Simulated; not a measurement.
# Dielectric response of MgO (110) films, part 5 of 6

Wanted: ε of rocksalt MgO (110) by finite fields on slabs, and the band edges against the vacuum where run.

Plane-wave DFT, PBE, built-in PAW (the session's first sound run).

So far, gap on the k-mesh (eV): step 2 (relaxation, 10 atoms, units 5) 1.88; step 17 (the relaxed film, single point, 24 atoms, units 12) 2.13; step 18 (atoms held, 24 atoms, units 12, field 0.05 V/Å) 1.87; step 19 (atoms held, 24 atoms, units 12, field -0.05 V/Å) 1.87; step 21 (field on, atoms free, 24 atoms, units 12, field 0.05 V/Å) 2.05.

### 22. Relaxing in the field, 24 atoms, units 12, field -0.05 V/Å

The opposite sign, again from the field-free geometry; the difference of the two cancels what relaxes without a field.

The input, input.yaml:

```yaml
crystal:
  lattice:
    - [2.97691955, 0.0, 0.0]
    - [0.0, 4.21, 0.0]
    - [0.0, 0.0, 34.3730575184]
  atoms:
    - { symbol: Mg, position: [0.5, 0.5, 0.2621214714] }
    - { symbol: O, position: [0.5, 0.0, 0.2595401278] }
    - { symbol: Mg, position: [0.0, 0.0, 0.3000789182] }
    - { symbol: O, position: [0.0, 0.5, 0.3017549446] }
    - { symbol: Mg, position: [0.5, 0.5, 0.3469591416] }
    - { symbol: O, position: [0.5, 0.0, 0.3463858103] }
    - { symbol: Mg, position: [0.0, 0.0, 0.3898230163] }
    - { symbol: O, position: [0.0, 0.5, 0.390101221] }
    - { symbol: Mg, position: [0.5, 0.5, 0.4342219795] }
    - { symbol: O, position: [0.5, 0.0, 0.4341024259] }
    - { symbol: Mg, position: [0.0, 0.0, 0.477957067] }
    - { symbol: O, position: [0.0, 0.5, 0.4780272561] }
    - { symbol: Mg, position: [0.5, 0.5, 0.5220429329] }
    - { symbol: O, position: [0.5, 0.0, 0.5219727437] }
    - { symbol: Mg, position: [0.0, 0.0, 0.5657780205] }
    - { symbol: O, position: [0.0, 0.5, 0.5658975739] }
    - { symbol: Mg, position: [0.5, 0.5, 0.6101769837] }
    - { symbol: O, position: [0.5, 0.0, 0.6098987789] }
    - { symbol: Mg, position: [0.0, 0.0, 0.6530408585] }
    - { symbol: O, position: [0.0, 0.5, 0.6536141896] }
    - { symbol: Mg, position: [0.5, 0.5, 0.699921082] }
    - { symbol: O, position: [0.5, 0.0, 0.6982450555] }
    - { symbol: Mg, position: [0.0, 0.0, 0.7378785288] }
    - { symbol: O, position: [0.0, 0.5, 0.7404598724] }
kpoints:
  mp_grid: { grid: [10, 6, 1] }
hamiltonian:
  xc: pbe
scf:
  occupations: { method: fixed }
  convergence: { dr2_threshold: 1.0e-10 }
efield:
  axis: 3
  dipole_correction: true
  ramp_position: 0.97
  ramp_width: 0.06
  amplitude: -0.05
relax:
  f_tol: 0.0006
  max_steps: 70
output:
  write_potential: true
  write_density: true
  volumetric_format: npy
```

Launch:

```bash
$ dft run input.yaml --threads 4 --pin off --max-ram 8192MiB --backend cpu --events-out ev --progress --plain --runs-dir out
```

Numbers of over 12 decimals in the logs are rounded to 6 here.

The log of the run:

```text
[...]
Crystal: 24 atoms, lattice volume = 430.792 Å³
Basis set: ecut = 420 eV, 8325 PW (Γ), exchange–correlation on 40×60×480 points (8 copies of the dense FFT grid, shifted against one another)
Bands: 120, of which v1, the nominal top of the filled ones, is band 96 counted from 1 (95 counted from 0)
Symmetry: 4 space group operations
k-points: 24 of 60
[...]
- { symbol: O, position: [0.0, 0.5, 0.565927] }
    - { symbol: Mg, position: [0.5, 0.5, 0.610154] }
    - { symbol: O, position: [0.5, 0.0, 0.609922] }
    - { symbol: Mg, position: [0.0, 0.0, 0.653009] }
    - { symbol: O, position: [0.0, 0.5, 0.653649] }
    - { symbol: Mg, position: [0.5, 0.5, 0.699905] }
    - { symbol: O, position: [0.5, 0.0, 0.698257] }
    - { symbol: Mg, position: [0.0, 0.0, 0.737840] }
    - { symbol: O, position: [0.0, 0.5, 0.740503] }
[key lines of the parts left out:]
SCF converged after 5 iterations
Free energy (F): -29926.231675 eV
Fermi energy:    2.561986 eV
Dipole field:    D = -0.025698 V/Å  (p = -0.061179 e·Å, saw-weighted, corrected)
```

The job ended after 2.5 min (4 threads of Arm Neoverse V1, shared host; peak memory 1.6 GiB; 10 min of CPU time).

Hardly anything moved in the relaxation; the energy changed by under 0.2 meV an atom.

The relaxation took 4 steps and lowered the energy by 3.3e-4 eV; the largest force on the free atoms ends at 2.7e-4 eV/Å.

The dipole is -0.0612 e·Å, and the gap on the mesh 2.051 eV.

### 23. Response with the atoms relaxed, 24 atoms, units 12

This step: plane-wave DFT, PBE, built-in PAW; response to a field along the normal, atoms relaxed.

This step gave:

* equivalent conductor thickness p/(ε₀AE): 17.67 Å
* inner field over outer field: 0.09691
* local ε in the middle: 10.32

Local field over the applied field, running mean. From the potentials at -0.05 and 0.05 V/Å; running mean over 1.488 Å, taken twice. Table of local field over applied field by z:

```
z (Å)  local field over applied field
    5                           0.995
    6                           0.967
    7                           0.805
    8                           0.381
    9                        -0.00702
   10                          0.0503
   11                           0.155
   12                          0.0574
   13                          0.0830
   14                           0.112
   15                          0.0794
   16                          0.0860
   17                          0.0983
   18                          0.0925
   19                          0.0777
   20                          0.0995
   21                           0.106
   22                          0.0507
   23                           0.121
   24                           0.119
   25                         -0.0324
   26                           0.207
   27                           0.681
   28                           0.936
   29                           0.990
   30                           0.999
```

The induced dipole is that of a conductor 17.67 Å thick.

### 24. Electronic ε from the series

This step: plane-wave DFT, PBE, built-in PAW; permittivity from the thickness series, atoms held.

Each added layer adds t(1 − 1/ε) to the dipole term, so the slope against thickness gives ε without a choice of where the film ends.

Numbers from this step:

- slope: 0.6892
- intercept of the fit: 2.409 Å
- ε of the interior: 3.217

Table of equivalent conductor thickness by distance between the outer atoms:

```
distance between the outer atoms (Å)  equivalent conductor thickness (Å)
                                5.96                                6.52
                               10.49                                9.63
                               16.53                                13.8
```

By hand, from the thinnest and the thickest film: slope = (13.805 − 6.520) / (16.531 − 5.957) = 0.689, so ε = 1/(1 − 0.689) = 3.21.

### 25. Static ε from the series

This step: plane-wave DFT, PBE, built-in PAW; permittivity from the thickness series, atoms relaxed.

The same fit for the relaxed films. The nearer its slope lies to 1, the more ε hangs on small errors.

Numbers from this step:

| Quantity | Value |
| --- | --- |
| slope | 0.9029 |
| intercept of the fit | 2.741 Å |
| ε of the interior | 10.30 |

Equivalent conductor thickness against distance between the outer atoms:

```
distance between the outer atoms (Å)  equivalent conductor thickness (Å)
                                5.96                                8.12
                               16.53                                17.7
```

By hand, from the thinnest and the thickest film: slope = (17.666 − 8.120) / (16.531 − 5.957) = 0.903, so ε = 1/(1 − 0.903) = 10.3. One nm of such a film has the capacitance of 3.9/10.3 = 0.38 nm of SiO₂ (its equivalent oxide thickness).

### 26. The bulk crystal

This step: plane-wave DFT, PBE, built-in PAW.

System of this step: rocksalt MgO. The structure is cubic, space group Fm-3m (No. 225). Conventional cell: a = 4.210 Å, b = 4.210 Å, c = 4.210 Å, α = 90.00°, β = 90.00°, γ = 90.00°. Nearest to Mg lie 6 O at 2.10 Å. Nearest to O lie 6 Mg at 2.10 Å. Farther neighbours and most contacts between anions are not listed.

Band edges are better read in the bulk than in a thin slab, where confinement and surface states shift them. The bulk run gives them against its mean potential.

The input, input.yaml:

```yaml
crystal:
  lattice:
    - [0.0, 2.105, 2.105]
    - [2.105, 0.0, 2.105]
    - [2.105, 2.105, 0.0]
  atoms:
    - { symbol: Mg, position: [0.0, 0.0, 0.0] }
    - { symbol: O, position: [0.5, 0.5, 0.5] }
kpoints:
  mp_grid: { grid: [12, 12, 12] }
  band_path: { path: [VBM, CBM], npoints: 1 }
hamiltonian:
  xc: pbe
scf:
  occupations: { method: fixed }
  convergence: { dr2_threshold: 1.0e-09 }
output:
  eigenvalues: true
checkpoint:
  write: bulk.run
  compress: false
  write_wavefunctions: false
```

The log of the run:

```text
[...]
Crystal: 2 atoms, lattice volume = 18.655 Å³
Basis set: ecut = 420 eV, 339 PW (Γ)
Bands: 12, of which v1, the nominal top of the filled ones, is band 8 counted from 1 (7 counted from 0)
Symmetry: 48 space group operations
[...]
k-points: 72 of 1728
[...]
SCF iter   1: F=—  HF=-2494.130098 eV  |F-HF|=—  |Δ(HF+E_count)|=         —  Δρ=5.70e-4  dr2=6.59e-6  ethr=1.77e-3  ⟨swp⟩=4.6  Hψ=4514  notcnv=0  defer=119
[...]
SCF iter   6: F=-2494.130171 eV  HF=-2494.130171 eV  |F-HF|=7.50e-10  |Δ(HF+E_count)|=   2.10e-8  Δρ=3.04e-6  dr2=8.96e-10  ethr=6.25e-12  ⟨swp⟩=3.2  Hψ=3673  notcnv=0
SCF 1 converged in 6 iterations: F = -2494.130171 eV  dr2 = 8.96e-10
[...]
SCF converged after 6 iterations
Free energy (F): -2494.130171 eV
[...]
Internal energy: -2494.130171 eV  (E = F + TS)
E sigma→0 (E₀):  -2494.130171 eV
Fermi energy:    8.153106 eV
[...]
--- Band table (eV; the first three rows and the last of 72) ---
  k-point 0: bands = [... 4 lower, -9.1065, 8.1531, 8.1531, 8.1531, 12.9107, 23.9833, 23.9833, 23.9833]
  k-point 1: bands = [... 4 lower, -9.0300, 7.6838, 8.1058, 8.1058, 13.3653, 23.0189, 24.1532, 24.1532]
  k-point 2: bands = [... 4 lower, -8.8140, 6.6469, 7.9789, 7.9789, 14.3314, 21.6455, 24.5550, 24.5550]
  k-point 71: bands = [... 4 lower, -7.5005, 5.2166, 5.2166, 6.3857, 19.8249, 19.8249, 20.3534, 23.7134]
```

It took 0.75 s on 4 threads; peak memory 0.25 GiB.

Numbers from this step:

```
gap on the k-mesh                  : 4.758 eV
gap along the path                 : 4.758 eV
smallest direct gap along the path : 4.758 eV
gap, the smaller of path and mesh  : 4.758 eV
```

The gap is 4.76 eV.

### 27. Band edges against the vacuum, levels PBE

This step: plane-wave DFT, PBE, built-in PAW; band edges against the vacuum, bulk levels by PBE.

System of this step: MgO (110), 12 units. The cell holds 24 atoms: 12 Mg and 12 O. Cell: a = 2.977 Å, b = 4.210 Å, c = 34.373 Å, α = 90.0°, β = 90.0°, γ = 90.0°. It derives from MgO (rocksalt MgO). Vacuum lies along c.

The averaged potential in the middle of the thickest slab ties the bulk's levels to the vacuum level.

The input, align.yaml:

```yaml
surface:
  bulk: { run: bulk.run }
  slab: { run: end12.run, axis: 3 }
  face: plus
  period: 1.48846
```

Launch:

```bash
$ dft align-bands align.yaml -- --threads 4 --pin off
```

The log of the run:

```text
plus face
ionisation energy 5.383 eV
electron affinity 0.626 eV
  bulk: levels by pbe on the potential of pbe; from 16.44 to 17.93 Å its average varies by 0.1722 eV and climbs by -0.0000; the bulk's density to 1.65 % (its layers are strained against the bulk's: take a thicker slab or side, or run the bulk at their strain)
  vacuum: slopes by 0.0001 eV/Å; line-up 10.5509 eV
  the slab's own level stands +0.780 eV from the bulk's
  of the slab's run: its band edges are its mesh's, and a band can turn off it. A run with kpoints.band_path: { path: [VBM, CBM], npoints: 1 } finds the zone's; the potential's macroscopic average varies by 0.1722 eV from 16.442 to 17.931 Å, more than 0.03 eV: the crystal is too thin there to have an interior, or the window reaches out of it, or the period is not the layers'
```

Wall time 0.08 s (4 threads).

Numbers from this step:

```yaml
ionisation_energy: 5.383 eV
electron_affinity: 0.6258 eV
slab_level_shift: 0.7797 eV
```

Check by hand: ionisation energy less affinity, 5.38 − (0.63) = 4.76 eV, is the bulk gap at this level.

The program warns that the averaged potential varies by 0.17 eV in the slab's middle, which these edges carry as an error.

### 28. The bulk with HSE06, k-mesh 8×8×8

This step: plane-wave DFT, HSE06, built-in PAW.

System of this step: rocksalt MgO. The structure is cubic, space group Fm-3m (No. 225). Conventional cell: a = 4.210 Å, b = 4.210 Å, c = 4.210 Å, α = 90.00°, β = 90.00°, γ = 90.00°. Nearest to Mg lie 6 O at 2.10 Å. Nearest to O lie 6 Mg at 2.10 Å. Farther neighbours and most contacts between anions are not listed.

A hybrid functional removes part of the gap error, and is affordable in the small bulk cell.

input.yaml, the sections that differ from step 26:

```yaml
kpoints:
  mp_grid: { grid: [8, 8, 8] }
hamiltonian:
  xc: hse06
scf:
  occupations: { method: fixed }
  convergence: { dr2_threshold: 1.0e-08 }
checkpoint:
  write: bulk-hse.run
  compress: false
  write_wavefunctions: false
# crystal, output: as in step 26
```

Launch:

```bash
$ dft run input.yaml --threads 4 --pin off --max-ram 8192MiB --backend cpu --events-out ev --progress --plain --runs-dir out
```

The log of the run:

```text
[...]
davidson cushion auto → on  (no smearing: the cushion is to keep the highest requested band from converging to the state above it; pin scf.eigensolver.cushion to override)
Crystal: 2 atoms, lattice volume = 18.655 Å³
Basis set: ecut = 420 eV, 339 PW (Γ)
Bands: 12, of which v1, the nominal top of the filled ones, is band 8 counted from 1 (7 counted from 0)
Symmetry: 48 space group operations
[...]
k-points: 29 of 512
[...]
SCF iter   1: F=—  HF=-2494.130715 eV  |F-HF|=—  |Δ(HF+E_count)|=         —  Δρ=6.52e-4  dr2=2.79e-5  ethr=1.77e-3  ⟨swp⟩=2.2  Hψ=2491  notcnv=0
[...]
SCF iter   2: F=-2494.130874 eV  HF=-2494.130837 eV  |F-HF|=3.76e-5  |Δ(HF+E_count)|=   1.22e-4  Δρ=3.25e-4  dr2=4.88e-6  ethr=1.74e-7  ⟨swp⟩=4.2  Hψ=1147  notcnv=0  defer=1
SCF 1 stopped early in 2 iterations: F = -2494.130874 eV  dr2 = 4.88e-6
[...]
Exchange kernel: α = 0.2500, screened, ω = 0.2079 Å⁻¹, Wigner–Seitz truncation, v(0) = 1046.5984 eV·Å³, q-mesh 8×8×8, nearest image of the exchange supercell L = 23.82 Å, pair-density grid 12×12×12, without the augmentation charges, whose exchange is taken in its separable form by FFT convolution over the k-point mesh (sized by the pseudopotential files, 18×18×18 at the most), smooth part of the exact exchange by density-matrix convolution
Frozen-core exchange: fock
SCF iter   1: F=—  HF=-2494.348092 eV  |F-HF|=—  |Δ(HF+E_count)|=         —  Δρ=7.74e-3  dr2=5.97e-3  ethr=3.05e-7  ⟨swp⟩=6.2  Hψ=1769  notcnv=0
[...]
SCF iter   6: F=-2494.348641 eV  HF=-2494.348643 eV  |F-HF|=1.82e-6  |Δ(HF+E_count)|=   2.30e-5  Δρ=1.09e-4  dr2=2.47e-6  ethr=2.20e-9  ⟨swp⟩=3.5  Hψ=1071  notcnv=0
SCF 2 stopped early in 6 iterations: F = -2494.348641 eV  dr2 = 2.47e-6
hybrid outer 1: dexx = +3.400e-3 eV, tail = 3.78e-5 eV
[...]
Frozen-core exchange: fock
SCF iter   1: F=—  HF=-2494.348606 eV  |F-HF|=—  |Δ(HF+E_count)|=         —  Δρ=7.74e-5  dr2=9.76e-7  ethr=1.18e-6  ⟨swp⟩=2.0  Hψ=812  notcnv=0
[...]
SCF iter   4: F=-2494.348606 eV  HF=-2494.348606 eV  |F-HF|=9.09e-12  |Δ(HF+E_count)|=   7.92e-9  Δρ=7.58e-7  dr2=2.28e-10  ethr=7.41e-11  ⟨swp⟩=3.0  Hψ=982  notcnv=0
SCF 3 converged in 4 iterations: F = -2494.348606 eV  dr2 = 2.28e-10
hybrid outer 2: dexx = +1.469e-7 eV, tail = 9.63e-9 eV, Δε = 3.71e-3 eV (about 1.30e-4 eV left of the loop's levels)
hybrid SCF converged: 2 outer / 10 inner (+2 warm-up), last move |dexx| = 1.47e-7 eV, tail = 9.63e-9 eV
[...]
Free energy (F): -2494.348606 eV
Frozen-core exchange: fock
[...]
Internal energy: -2494.348606 eV  (E = F + TS)
E sigma→0 (E₀):  -2494.348606 eV
Fermi energy:    6.899583 eV
[...]
--- Band table (eV; the first three rows and the last of 29) ---
  k-point 0: bands = [... 4 lower, -11.9212, 6.8996, 6.8996, 6.8996, 13.3978, 24.6920, 24.6920, 24.6920]
  k-point 1: bands = [... 4 lower, -11.7435, 5.9274, 6.7873, 6.7873, 14.3255, 22.9743, 25.0737, 25.0737]
  k-point 2: bands = [... 4 lower, -11.2838, 4.1034, 6.5285, 6.5285, 15.8447, 21.4800, 25.6226, 25.6226]
  k-point 28: bands = [... 4 lower, -10.2350, 3.7513, 3.7513, 5.0078, 20.5844, 20.5844, 21.1945, 24.6121]
```

It took 3.9 s on 4 threads; peak memory 0.89 GiB; 12 s of CPU time.

This step gave:

| Quantity | Value |
| --- | --- |
| gap on the k-mesh | 6.498 eV |

The gap is 6.50 eV.

### 29. Band edges against the vacuum, levels HSE06

This step: plane-wave DFT, PBE, built-in PAW; band edges against the vacuum, bulk levels by HSE06.

System of this step: MgO (110), 12 units. The cell holds 24 atoms: 12 Mg and 12 O. Its edges and angles: a = 2.977 Å, b = 4.210 Å, c = 34.373 Å, α = 90.0°, β = 90.0°, γ = 90.0°. It derives from MgO (rocksalt MgO). Vacuum lies along c.

The same line-up with the hybrid's levels.

The input, align.yaml:

```yaml
surface:
  bulk: { run: bulk.run, levels_from: { run: bulk-hse.run } }
  slab: { run: end12.run, axis: 3 }
  face: plus
  period: 1.48846
```

Launch:

```bash
$ dft align-bands align.yaml -- --threads 4 --pin off
```

The log of the run:

```text
plus face
ionisation energy 6.637 eV
electron affinity 0.139 eV
  bulk: levels by hse06 on the potential of pbe; from 16.44 to 17.93 Å its average varies by 0.1722 eV and climbs by -0.0000; the bulk's density to 1.65 % (its layers are strained against the bulk's: take a thicker slab or side, or run the bulk at their strain)
  vacuum: slopes by 0.0001 eV/Å; line-up 10.5509 eV
  of the bulk's run: of the levels' run: its band edges are its mesh's, and a band can turn off it. A run with kpoints.band_path: { path: [VBM, CBM], npoints: 1 } finds the zone's; its band edges are of a coarser mesh than the slab's or the interface's, whose density can shift them: a run under levels_from is taken as it is
[...]
```

It took 0.1 s on 4 threads.

This step gave:

| Quantity | Value |
| --- | --- |
| ionisation energy | 6.637 eV |
| electron affinity | 0.1386 eV |

Check by hand: ionisation energy less affinity, 6.64 − (0.14) = 6.50 eV, is the bulk gap at this level.

The program warns that the averaged potential varies by 0.17 eV in the slab's middle, which these edges carry as an error.

(Part 5 of 6 ends here.)

[Logs are printed without paths, hosts, clocks, repeated set-up lines and the standing remarks that a program may print on its own settings, such as how far it seeks lower states.]

[Hosts, paths, dates, database ids (printed as entryN), source tags and the programs' standing remarks are cut or masked in the printed files.]

[Maps of the electrostatic potential energy from the program leave out the sawtooth potential of an applied field or a dipole correction, so their vacuum need not be flat; planar profiles and work functions include it.]
